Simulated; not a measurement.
## ZnPd in the L11 ordering: electron–phonon coupling and resistivity

Question: is the lattice of ZnPd in the L11 ordering stable, and if so, what are its coupling constant and resistivity?

Main program and level: unnamed code; DFT PBEsol, scalar-relativistic, plane waves, PAW.

The structure was built from a prototype and need not be the compound's stable phase.

## Step 1: Set-up

Symmetry: R-3m, No. 166, trigonal system. The conventional cell has a = 2.763 Å, b = 2.763 Å, c = 13.538 Å, α = 90.00°, β = 90.00°, γ = 120.00°. Pd has 6 Zn at 2.76 Å and 6 Pd at 2.76 Å nearest. Nearest to Zn lie 6 Pd at 2.76 Å and 6 Zn at 2.76 Å. Farther neighbours are not listed.

## Step 2: Rough relaxation

Large forces or a large pressure at the start call for a first relaxation with loose thresholds.

Contents of input.yaml:

```yaml
crystal:
  lattice:
    - [3.90798, 1.95399, 1.95399]
    - [1.95399, 3.90798, 1.95399]
    - [1.95399, 1.95399, 3.90798]
  atoms:
    - { symbol: Pd, position: [0.0, 0.0, 0.0] }
    - { symbol: Zn, position: [0.5, 0.5, 0.5] }
kpoints:
  mp_grid: { grid: [9, 9, 9] }
hamiltonian:
  xc: pbesol
scf:
  occupations: { method: gaussian, width: 0.1 }
output:
  forces: true
  stress: true
  eigenvalues: true
relax:
  adjacent_minimum: "off"
  f_tol: 0.05
  max_steps: 80
  cell: { stress_tol: 0.5 }
```

Started as:

```bash
> dft run input.yaml --threads 4 --pin off --max-ram 8192MiB --backend cpu --events-out ev --progress --plain --runs-dir out
```

Numbers of over 12 decimals in the logs are rounded to 6 here.

Log:

```text
The last accepted step is kept in <dir> (removed where the run ends without a failure and the disk answers)
basis.fft_grid_basis auto: the FFT boxes are laid along the combinations [[1, 0, -1], [0, 1, -1], [0, 0, 1]] of the cell's own vectors, 2.763, 2.763 and 4.786 Å long. The dense box has 20×20×32 points. Along the cell's own vectors, as sized, it would have 32×32×32, 2.56 times as many. Of the 12 symmetry operations that the crystal satisfies within crystal.symmetry.tolerance (time reversal apart; of a slab, those that [...]
Engine: dft, aarch64-unknown-linux-gnu
Pseudopotentials: kind: paw
Pseudopotential: Pd, paw, valence charge 18, recommended cutoff 420 eV (normal), Pd.paw
Pseudopotential: Zn, paw, valence charge 12, recommended cutoff 420 eV (normal), Zn.paw
Functional definition: PBEsol
  exchange = pbesol_x
  correlation = pbesol_c
Crystal: 2 atoms, lattice volume = 29.842 Å³
Basis set: ecut = 420 eV, 555 PW (Γ), FFT grids on a1−a3, a2−a3, a3, exchange–correlation on 40×40×64 points (8 copies of the dense FFT grid, shifted against one another)
Bands: 19, of which v1, the nominal top of the filled ones, is band 15 counted from 1 (14 counted from 0)
Symmetry: 12 space group operations
Space group: R-3m (ITA 166), of the structure as read, at distance tolerance 3.1e-5 Å
k-points: 85 of 729
Non-local potential: Pd, projectors of the file, l = 0: 2, l = 1: 2, l = 2: 2, l = 3: 1
Non-local potential: Zn, projectors of the file, l = 0: 2, l = 1: 2, l = 2: 3, l = 3: 1
PAW form: soft (Blöchl's): semilocal exchange-correlation on the pseudo side does not see the compensation charge
PAW frozen core: Pd, regenerated for the run's functional, and the local potential with it (the file was generated under x = pbe(κ = 0.804, μ = 0.219515), c = pbe(β = 0.066725))
PAW frozen core: Zn, regenerated for the run's functional, and the local potential with it (the file was generated under x = pbe(κ = 0.804, μ = 0.219515), c = pbe(β = 0.066725))
PAW one-centre angular grid: Pd, 590 points (default); XC on 64 Gauss nodes
PAW one-centre angular grid: Zn, 590 points (default); XC on 64 Gauss nodes
Initial density: superposition of atomic densities (neutral atoms: chi_scale 0, normalization atom), corrected by the library's trained network
Initial wavefunctions: pseudopotential atomic-orbital guess
Functional: x = pbesol(κ = 0.804, μ = 0.123457), c = pbesol(β = 0.046)
SCF iter   1: F=—  HF=-10188.230619 eV  |F-HF|=—  |Δ(HF+E_count)|=         —  Δρ=8.93e-3  dr2=1.98e-2  ethr=1.77e-3  ⟨swp⟩=5.3  Hψ=7718  notcnv=0
preconditioner: auto → none  [metal: Δε(μ)=0.047 eV  Ē_g=11.327 eV  σ=0.100 eV  W_gap=0.26  n_scr=8 (ndim 8)  ℏωp=31.9 eV  f_vac=0.000  D(μ)=1.37/eV (n_scr^D=16)  sad-step TF]
SCF iter   2: F=—  HF=-10188.227383 eV  |F-HF|=—  |Δ(HF+E_count)|=   3.24e-3  Δρ=3.96e-3  dr2=4.67e-3  ethr=6.61e-5  ⟨swp⟩=2.1  Hψ=3123  notcnv=0
SCF iter   3: F=—  HF=-10188.226572 eV  |F-HF|=—  |Δ(HF+E_count)|=   8.11e-4  Δρ=1.37e-3  dr2=3.00e-4  ethr=1.56e-5  ⟨swp⟩=2.4  Hψ=2374  notcnv=0
SCF iter   4: F=—  HF=-10188.226432 eV  |F-HF|=—  |Δ(HF+E_count)|=   1.40e-4  Δρ=2.61e-4  dr2=1.36e-5  ethr=1.00e-6  ⟨swp⟩=2.0  Hψ=2137  notcnv=0
SCF iter   5: F=—  HF=-10188.226430 eV  |F-HF|=—  |Δ(HF+E_count)|=   1.88e-6  Δρ=5.68e-5  dr2=4.47e-7  ethr=4.53e-8  ⟨swp⟩=2.1  Hψ=2204  notcnv=0
SCF iter   6: F=-10188.226431 eV  HF=-10188.226431 eV  |F-HF|=3.25e-8  |Δ(HF+E_count)|=   3.13e-7  Δρ=1.00e-5  dr2=4.15e-8  ethr=3.33e-10  ⟨swp⟩=5.0  Hψ=6841  notcnv=0
SCF 1 converged in 6 iterations: F = -10188.226431 eV  dr2 = 4.15e-8
  greatest PAW one-centre occupation: 0.999 electrons in one spin orbital (limit 2), on the Pd atom at site 0 (counted from 0), in its partial waves of l = 0
relax step   1: F+E_penalty+E_count = -10188.22643073 eV  Δ(F+E_penalty+E_count) = +0.000e0 eV  max|allowed force component| = 3.997e-29 eV/Å  Δτ_max = 0.0000 Å  P = -8.106 GPa  Ω = 29.842 Å³  (6 SCF iters, dr2 threshold 1.00e-7 eV, accepted)
Crystal: 2 atoms, lattice volume = 28.256 Å³
Basis set: ecut = 420 eV, 549 PW (Γ), FFT grids on a1−a3, a2−a3, a3, exchange–correlation on 40×40×64 points (8 copies of the dense FFT grid, shifted against one another)
Initial density: handed on by an earlier stage of this run
Initial wavefunctions: those handed on with the density
iter 1 solved again at ethr=2.41e-4 eV; its pass at ethr=3.10e-3 eV (dr2=7.23e-2 eV) is discarded
SCF iter   1: F=—  HF=-10188.370101 eV  |F-HF|=—  |Δ(HF+E_count)|=         —  Δρ=1.18e-2  dr2=7.22e-2  ethr=2.41e-4  ⟨swp⟩=1.2  Hψ=11182  notcnv=0
preconditioner: auto → none  [metal: Δε(μ)=0.048 eV  Ē_g=11.780 eV  σ=0.100 eV  W_gap=0.26  n_scr=8 (ndim 8)  ℏωp=32.8 eV  f_vac=0.000  D(μ)=0.92/eV (n_scr^D=2)]
SCF iter   2: F=—  HF=-10188.357644 eV  |F-HF|=—  |Δ(HF+E_count)|=   1.25e-2  Δρ=3.76e-3  dr2=5.41e-3  ethr=2.41e-4  ⟨swp⟩=1.8  Hψ=1756  notcnv=0
SCF iter   3: F=—  HF=-10188.356869 eV  |F-HF|=—  |Δ(HF+E_count)|=   7.75e-4  Δρ=9.41e-4  dr2=1.01e-4  ethr=1.80e-5  ⟨swp⟩=2.3  Hψ=3039  notcnv=0
SCF iter   4: F=—  HF=-10188.356845 eV  |F-HF|=—  |Δ(HF+E_count)|=   2.43e-5  Δρ=4.59e-4  dr2=3.03e-5  ethr=3.37e-7  ⟨swp⟩=2.4  Hψ=3122  notcnv=0
SCF iter   5: F=—  HF=-10188.356835 eV  |F-HF|=—  |Δ(HF+E_count)|=   1.02e-5  Δρ=9.99e-5  dr2=2.21e-6  ethr=1.01e-7  ⟨swp⟩=2.1  Hψ=2317  notcnv=0
SCF iter   6: F=—  HF=-10188.356835 eV  |F-HF|=—  |Δ(HF+E_count)|=   1.01e-7  Δρ=4.54e-5  dr2=4.80e-7  ethr=6.67e-10  ⟨swp⟩=8.0  Hψ=9376  notcnv=0
SCF iter   7: F=-10188.356834 eV  HF=-10188.356834 eV  |F-HF|=4.68e-8  |Δ(HF+E_count)|=   7.78e-8  Δρ=1.49e-5  dr2=5.70e-8  ethr=6.67e-10  ⟨swp⟩=4.7  Hψ=6033  notcnv=0
SCF 2 converged in 7 iterations: F = -10188.356834 eV  dr2 = 5.70e-8
relax step   2: F+E_penalty+E_count = -10188.35683443 eV  Δ(F+E_penalty+E_count) = -1.304e-1 eV  max|allowed force component| = 5.890e-29 eV/Å  Δτ_max = 0.0000 Å  P = -1.200 GPa  Ω = 28.256 Å³  energy of the carried Pulay correction = +7.595e-4 eV  (7 SCF iters, dr2 threshold 2.00e-7 eV, accepted)
Crystal: 2 atoms, lattice volume = 27.668 Å³
Basis set: ecut = 420 eV, 541 PW (Γ), FFT grids on a1−a3, a2−a3, a3, exchange–correlation on 40×40×64 points (8 copies of the dense FFT grid, shifted against one another)
iter 1 solved again at ethr=5.46e-5 eV; its pass at ethr=3.10e-3 eV (dr2=1.64e-2 eV) is discarded
SCF iter   1: F=—  HF=-10188.414362 eV  |F-HF|=—  |Δ(HF+E_count)|=         —  Δρ=7.10e-3  dr2=1.63e-2  ethr=5.46e-5  ⟨swp⟩=2.0  Hψ=12931  notcnv=0
preconditioner: auto → none  [metal: Δε(μ)=0.111 eV  Ē_g=11.960 eV  σ=0.100 eV  W_gap=0.49  n_scr=8 (ndim 8)  ℏωp=33.1 eV  f_vac=0.000  D(μ)=0.50/eV (n_scr^D=2)]
SCF iter   2: F=—  HF=-10188.410733 eV  |F-HF|=—  |Δ(HF+E_count)|=   3.63e-3  Δρ=2.57e-3  dr2=1.21e-3  ethr=5.44e-5  ⟨swp⟩=2.2  Hψ=2347  notcnv=0
SCF iter   3: F=—  HF=-10188.410454 eV  |F-HF|=—  |Δ(HF+E_count)|=   2.79e-4  Δρ=7.41e-4  dr2=7.75e-5  ethr=4.05e-6  ⟨swp⟩=2.5  Hψ=3001  notcnv=0
SCF iter   4: F=—  HF=-10188.410419 eV  |F-HF|=—  |Δ(HF+E_count)|=   3.50e-5  Δρ=3.05e-4  dr2=6.50e-6  ethr=2.58e-7  ⟨swp⟩=3.2  Hψ=3243  notcnv=0
SCF iter   5: F=—  HF=-10188.410419 eV  |F-HF|=—  |Δ(HF+E_count)|=   5.45e-7  Δρ=5.04e-5  dr2=1.34e-7  ethr=2.17e-8  ⟨swp⟩=2.6  Hψ=3133  notcnv=0
SCF iter   6: F=-10188.410419 eV  HF=-10188.410419 eV  |F-HF|=1.72e-9  |Δ(HF+E_count)|=   7.63e-8  Δρ=6.00e-6  dr2=3.01e-9  ethr=4.47e-10  ⟨swp⟩=7.6  Hψ=8942  notcnv=0
SCF 3 converged in 6 iterations: F = -10188.410419 eV  dr2 = 3.01e-9
relax step   3: F+E_penalty+E_count = -10188.41041870 eV  Δ(F+E_penalty+E_count) = -5.358e-2 eV  max|allowed force component| = 5.890e-29 eV/Å  Δτ_max = 0.0000 Å  P = +2.810 GPa  Ω = 27.668 Å³  energy of the carried Pulay correction = +1.047e-3 eV  (6 SCF iters, dr2 threshold 2.00e-7 eV, accepted)
[...]
relax step   4: F+E_penalty+E_count = -10188.41855630 eV  Δ(F+E_penalty+E_count) = -8.138e-3 eV  max|allowed force component| = 1.052e-28 eV/Å  Δτ_max = 0.0000 Å  P = -0.126 GPa  Ω = 28.242 Å³  energy of the carried Pulay correction = +7.568e-4 eV  (6 SCF iters, dr2 threshold 2.00e-7 eV, accepted)
[...]
relax step   5: F+E_penalty+E_count = -10188.41871648 eV  Δ(F+E_penalty+E_count) = -1.602e-4 eV  max|allowed force component| = 7.573e-29 eV/Å  Δτ_max = 0.0000 Å  P = +0.044 GPa  Ω = 28.232 Å³  energy of the carried Pulay correction = +7.613e-4 eV  (5 SCF iters, dr2 threshold 2.00e-7 eV, accepted)
Basis set: ecut = 420 eV, 547 PW (Γ), FFT grids on a1−a3, a2−a3, a3, exchange–correlation on 40×40×60 points (8 copies of the dense FFT grid, shifted against one another)
Initial wavefunctions: pseudopotential atomic-orbital guess (no wavefunctions were taken with the density)
iter 1 solved again at ethr=2.70e-8 eV; its pass at ethr=3.10e-3 eV (dr2=8.10e-6 eV) is discarded
SCF iter   1: F=—  HF=-10188.417982 eV  |F-HF|=—  |Δ(HF+E_count)|=         —  Δρ=6.20e-4  dr2=4.65e-6  ethr=2.70e-8  ⟨swp⟩=2.7  Hψ=11671  notcnv=0
preconditioner: auto → Kerker (q_TF=auto, 2.756 Å⁻¹)  [metal: Δε(μ)=0.083 eV  Ē_g=11.784 eV  σ=0.100 eV  W_gap=0.38  n_scr=14 (ndim 8)  ℏωp=32.8 eV  f_vac=0.000  D(μ)=0.53/eV (n_scr^D=2)]
SCF iter   2: F=—  HF=-10188.418023 eV  |F-HF|=—  |Δ(HF+E_count)|=   4.11e-5  Δρ=3.45e-4  dr2=3.81e-6  ethr=1.55e-8  ⟨swp⟩=2.3  Hψ=2464  notcnv=0
SCF iter   3: F=—  HF=-10188.418034 eV  |F-HF|=—  |Δ(HF+E_count)|=   1.04e-5  Δρ=1.24e-4  dr2=3.10e-7  ethr=1.27e-8  ⟨swp⟩=2.0  Hψ=2062  notcnv=0
SCF iter   4: F=—  HF=-10188.418036 eV  |F-HF|=—  |Δ(HF+E_count)|=   2.24e-6  Δρ=1.55e-5  dr2=6.30e-8  ethr=1.03e-9  ⟨swp⟩=2.0  Hψ=2523  notcnv=0
SCF iter   5: F=—  HF=-10188.418036 eV  |F-HF|=—  |Δ(HF+E_count)|=   6.04e-9  Δρ=4.82e-6  dr2=2.49e-9  ethr=2.10e-10  ⟨swp⟩=2.4  Hψ=2567  notcnv=0
SCF iter   6: F=-10188.418036 eV  HF=-10188.418036 eV  |F-HF|=2.91e-10  |Δ(HF+E_count)|=   7.78e-9  Δρ=2.67e-6  dr2=5.83e-10  ethr=6.67e-12  ⟨swp⟩=4.0  Hψ=5438  notcnv=0
SCF 6 converged in 6 iterations: F = -10188.418036 eV  dr2 = 5.83e-10
relax step   6: F+E_penalty+E_count = -10188.41803593 eV  Δ(F+E_penalty+E_count) = +6.805e-4 eV  max|allowed force component| = 5.890e-29 eV/Å  Δτ_max = 0.0000 Å  P = +0.058 GPa  Ω = 28.232 Å³  stress off target by 8.69e-2 GPa  SCF on the basis re-selected at this cell (its energy is not comparable with the rows above)  (6 SCF iters)
basis re-selected at this cell: Δ(F+E_penalty+E_count) = +6.805e-4 eV, ΔP = +0.014 GPa vs the last step (what re-selecting the basis moved, of the pressure what is left beyond the Pulay correction that the steps carried, after the strain that the cell walked since its last selection, with what the two solves' SCF thresholds leave and, on support functions, any second-order correction that the steps lacked; it is no measure of the basis error at this ecutwfc). The dense FFT grid was sized anew with the basis: this SCF ran on 20×20×30 points, the steps before it on 20×20×32, so part of this shift can come from that change (see relax.cell in the input reference). [rest of the remark cut]
SCF converged after 6 iterations
Free energy (F): -10188.418036 eV
Harris-Foulkes:  -10188.418036 eV  (|F-HF|=2.91e-10)
Internal energy: -10188.415410 eV  (E = F + TS)
E sigma→0 (E₀):  -10188.416723 eV
Entropy (-TS):   -0.002626 eV (-1.313 meV/atom)
Fermi energy:    16.280483 eV
--- Per-component energies (eV) ---
  E_band       = -89.471910
  E_kinetic    = 646.950582
  E_local      = -3326.279630  (includes V_loc(G=0)·N_el)
  E_nonlocal   = 831.863943
  E_hartree    = 1372.930889
  E_xc         = -304.941083
  E_vxc        = -265.726969  (∫ρ·V_xc dr)
  E_paw        = -5473.607120  (= ΣΔE_a)
  E_vpaw       = -722.141005  (= ΣTr[D̂ρ^β])
  E_aug_tail   = -0.000192  (compensation charges beyond the density's cutoff)
  E_ewald      = -3936.432678
  E_core_change = 1.099879  (= ΣΔE_core)
  E_smearing   = -0.002626  (= −TS)
  E_closure    = 0.000000  (closes the sum)
  Σ components = -10188.418036   (vs F -10188.418036, Δ=0.00e0)
--- Forces (eV/Å), atoms counted from 1 ---
  atom   1  Pd     0.00000000    -0.00000000    -0.00000000
  atom   2  Zn     0.00000000     0.00000000    -0.00000000
  max |Σ_I F_I| component: 1.18e-28 eV/Å
--- Stress (GPa, compression-positive) ---
        0.058445       0.014220       0.014220
        0.014220       0.058445       0.014220
        0.014220       0.014220       0.058445
  P = ⅓ Tr σ = 0.0584 GPa (0.584 kbar)
--- Band table (eV; the first three rows and the last of 85) ---
  k-point 0: bands = [... 11 lower, 13.5931, 13.5931, 14.7634, 14.7634, 16.4114, 22.1258, 31.1782, 31.1782]
  k-point 1: bands = [... 11 lower, 13.4184, 13.8018, 14.0056, 14.6671, 17.4198, 22.3147, 28.7642, 30.5560]
  k-point 2: bands = [... 11 lower, 13.0755, 13.3844, 14.3708, 14.4225, 18.8893, 23.0422, 24.9326, 29.4730]
  k-point 84: bands = [... 11 lower, 13.2045, 13.2889, 13.6314, 14.5169, 14.6030, 28.8147, 30.0889, 30.7167]
--- Relaxed structure (5 steps of the walk, 5 accepted, 1 SCFs on fresh bases) ---
  F+E_penalty+E_count = -10188.41803593 eV   max|allowed force component| = 5.890e-29 eV/Å   (the final SCF, on the basis selected at the relaxed cell)
  cell:  # Å, volume = 28.2322 Å³
    - [3.666045, 1.654051, 1.654051]
    - [1.654051, 3.666045, 1.654051]
    - [1.654051, 1.654051, 3.666045]
  atoms:
    - { symbol: Pd, position: [0, 0, 0] }
    - { symbol: Zn, position: [0.5, 0.5, 0.5] }
```

Elapsed: 5.5 s, on 4 threads of Arm Neoverse V2, shared host; peak memory 0.35 GiB; 18 s of CPU time.

Relaxation path:

| step | energy less that of the first step (eV) | largest force component (eV/Å) | pressure (GPa) | volume (Å³) |
| --- | --- | --- | --- | --- |
| 1 | 0.0000 | 0.0000 | -8.11 | 29.84 |
| 2 | -0.1304 | 0.0000 | -1.20 | 28.26 |
| 3 | -0.1840 | 0.0000 | 2.81 | 27.67 |
| 4 | -0.1921 | 0.0000 | -0.13 | 28.24 |
| 5 | -0.1923 | 0.0000 | 0.04 | 28.23 |
| 6* | -0.1916 | 0.0000 | 0.06 | 28.23 |

Relaxation steps marked * repeat the geometry before them on a plane-wave basis chosen anew for their cell, so energy and pressure can jump there.

The run keeps the 12 symmetry operations that it works with, so distortions that break them were not tested.

| conventional cell, symmetrised | before | after | change |
| --- | --- | --- | --- |
| a (Å) | 2.763 | 2.845 | +3.0 % |
| b (Å) | 2.763 | 2.845 | +3.0 % |
| c (Å) | 13.538 | 12.080 | -10.8 % |
| volume (Å³/atom) | 14.92 | 14.12 | -5.4 % |

The relaxed structure:

```xyz
2
Lattice="3.6660 1.6541 1.6541 1.6541 3.6660 1.6541 1.6541 1.6541 3.6660" Properties=species:S:1:pos:R:3 pbc="T T T"
Pd    0.0000    0.0000    0.0000
Zn    3.4871    3.4871    3.4871
```

This step gave:

| Item | Value |
| --- | --- |
| pressure | 0.05844 GPa |
| volume per atom | 14.12 Å³ |
| metallic on mesh | yes |
| gap on the k-mesh | 0 eV |

The largest force is now zero by symmetry and the largest stress component 0.058 GPa.

## Step 3: Relaxation

Lattice constant and positions set the bands and the force constants, so the cell is relaxed first.

input.yaml, the sections that differ from step 2:

```yaml
crystal:
  lattice:
    - [3.6660446264, 1.6540513946, 1.6540513946]
    - [1.6540513946, 3.6660446264, 1.6540513946]
    - [1.6540513946, 1.6540513946, 3.6660446264]
  atoms:
    - { symbol: Pd, position: [0.0, 0.0, 0.0] }
    - { symbol: Zn, position: [0.5, 0.5, 0.5] }
kpoints:
  mp_grid: { grid: [12, 12, 12] }
relax:
  adjacent_minimum: "off"
  f_tol: 0.005
  max_steps: 80
  cell: { stress_tol: 0.05 }
# hamiltonian, scf, output: as in step 2
```

Log:

```text
[the first part of the log is left out]
  E_xc         = -304.901237
  E_vxc        = -265.670414  (∫ρ·V_xc dr)
  E_paw        = -5473.607227  (= ΣΔE_a)
  E_vpaw       = -722.132424  (= ΣTr[D̂ρ^β])
  E_aug_tail   = -0.000144  (compensation charges beyond the density's cutoff)
  E_ewald      = -3930.901264
  E_core_change = 1.099879  (= ΣΔE_core)
  E_smearing   = -0.005111  (= −TS)
  E_closure    = 0.000000  (closes the sum)
  Σ components = -10188.403675   (vs F -10188.403675, Δ=0.00e0)
[...]
--- Stress (GPa, compression-positive) ---
        0.006969      -0.003433      -0.003433
       -0.003433       0.006969      -0.003433
       -0.003433      -0.003433       0.006969
  P = ⅓ Tr σ = 0.0070 GPa (0.070 kbar)
--- Band table (eV; the first three rows and the last of 189) ---
[...]
--- Relaxed structure (5 steps of the walk, 4 accepted, 1 SCFs on fresh bases) ---
[...]
cell:  # Å, volume = 28.3404 Å³
    - [3.653944, 1.629066, 1.629066]
    - [1.629066, 3.653944, 1.629066]
    - [1.629066, 1.629066, 3.653944]
  atoms:
    - { symbol: Pd, position: [0, 0, 0] }
    - { symbol: Zn, position: [0.5, 0.5, 0.500000] }
```

It took 8.5 s on 4 threads; peak memory 0.41 GiB.

Relaxation path:

| step | energy less that of the first step (eV) | largest force component (eV/Å) | pressure (GPa) | volume (Å³) |
| --- | --- | --- | --- | --- |
| 1 | 0.0000 | 0.0000 | 0.21 | 28.23 |
| 2 | -0.0007 | 0.0000 | -0.19 | 28.34 |
| 3 | -0.0007 | 0.0000 | 0.82 | 28.21 |
| 4 | -0.0011 | 0.0000 | 0.00 | 28.33 |
| 5 | -0.0011 | 0.0000 | 0.01 | 28.34 |
| 6 | -0.0011 | 0.0000 | 0.01 | 28.34 |

The log counts 1 steps on a newly chosen plane-wave basis, not all of them marked here; energy and pressure can jump at such steps. Relaxation step 3 was tried and not accepted.

| conventional cell, symmetrised | before | after | change |
| --- | --- | --- | --- |
| a (Å) | 2.845 | 2.864 | +0.6 % |
| b (Å) | 2.845 | 2.864 | +0.6 % |
| c (Å) | 12.080 | 11.972 | -0.9 % |
| volume (Å³/atom) | 14.12 | 14.17 | +0.4 % |

Final coordinates:

```
Pd Zn
1.0
     3.65394    1.62907    1.62907
     1.62907    3.65394    1.62907
     1.62907    1.62907    3.65394
Pd Zn
1 1
Direct
  0.00000 0.00000 0.00000
  0.50000 0.50000 0.50000
```

Numbers from this step:

| Property | Result |
| --- | --- |
| pressure | 0.006969 GPa |
| volume per atom | 14.17 Å³ |

The largest force is now zero by symmetry and the largest stress component 0.0070 GPa.

(Continued in part 2 of 4.)

[Logs are printed without paths, hosts, clocks, repeated set-up lines and the standing remarks that a program may print on its own settings, such as how far it seeks lower states.]

[Hosts, paths, dates, database ids (printed as entryN), source tags and the programs' standing remarks are cut or masked in the printed files.]
